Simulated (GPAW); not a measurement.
Entries from a set of simulations; values are calculated unless marked as measured.

```xyz
3
Lattice="4.609 0.000 0.000 -2.305 3.992 0.000 0.000 0.000 19.226" Properties=species:S:1:pos:R:3 subject="Work function of 1T-SrClI monolayer at several levels" method="GPAW, PAW setups; slab in vacuum (and 2 further levels or steps)" program="GPAW 26.7.0" settings_of_one_run="mode pw, cutoff 400 eV, PBE, k mesh (9, 9), fermi-dirac smearing, smearing width 0.05 eV, nbands 160, dipole on, probe 5.8 Å, vac 8 Å" cost="9 runs, 12 min in all on 1 thread of Intel Xeon Platinum 8488C (Sapphire Rapids), shared host (the runs of this entry)" notes="The levels nearest the Fermi level on the mesh lie 4.34 eV apart, so the slab is gapped there: the smearing puts the Fermi level inside the gap, and from either face the ionisation energy is the work function plus 2.2 eV. Both are Kohn-Sham levels on the mesh, and semilocal gaps are too small, so the affinity tends to come out too large and the ionisation energy too small. Work functions of a gapped slab move with the place of the Fermi level in the gap; over the runs without a planted fault the highest filled level on the mesh lies 6.15 (revPBE) to 6.47 eV (vdW-DF2) under the upper vacuum level. The relaxation of atoms and cell ran in a fully periodic cell without the dipole layer, so the atoms of this polar layer felt a small spurious field. The layer’s cell and atoms come from the relaxation; spin-orbit coupling and temperature are left out." work_function_upper_and_lower_face_fermi_level_placed_in_the_gap_by_the_smearing="4.012 and 4.763 eV" ionisation_energy_from_the_upper_face_highest_filled_level_on_the_mesh="6.24 eV" electron_affinity_from_the_upper_face_lowest_empty_kohn_sham_level_on_the_mesh="1.90 eV" dipole_along_the_normal="0.0765 e Å"
I     2.305    1.331    8.000
Sr    0.000    0.000    9.932
Cl    0.000    2.661   11.226
```

[Logs are printed without paths, hosts, clocks, repeated set-up lines and the standing remarks that a program may print on its own settings, such as how far it seeks lower states.]

[Hosts, paths, dates, database ids (printed as entryN), source tags and the programs' standing remarks are cut or masked in the printed files.]
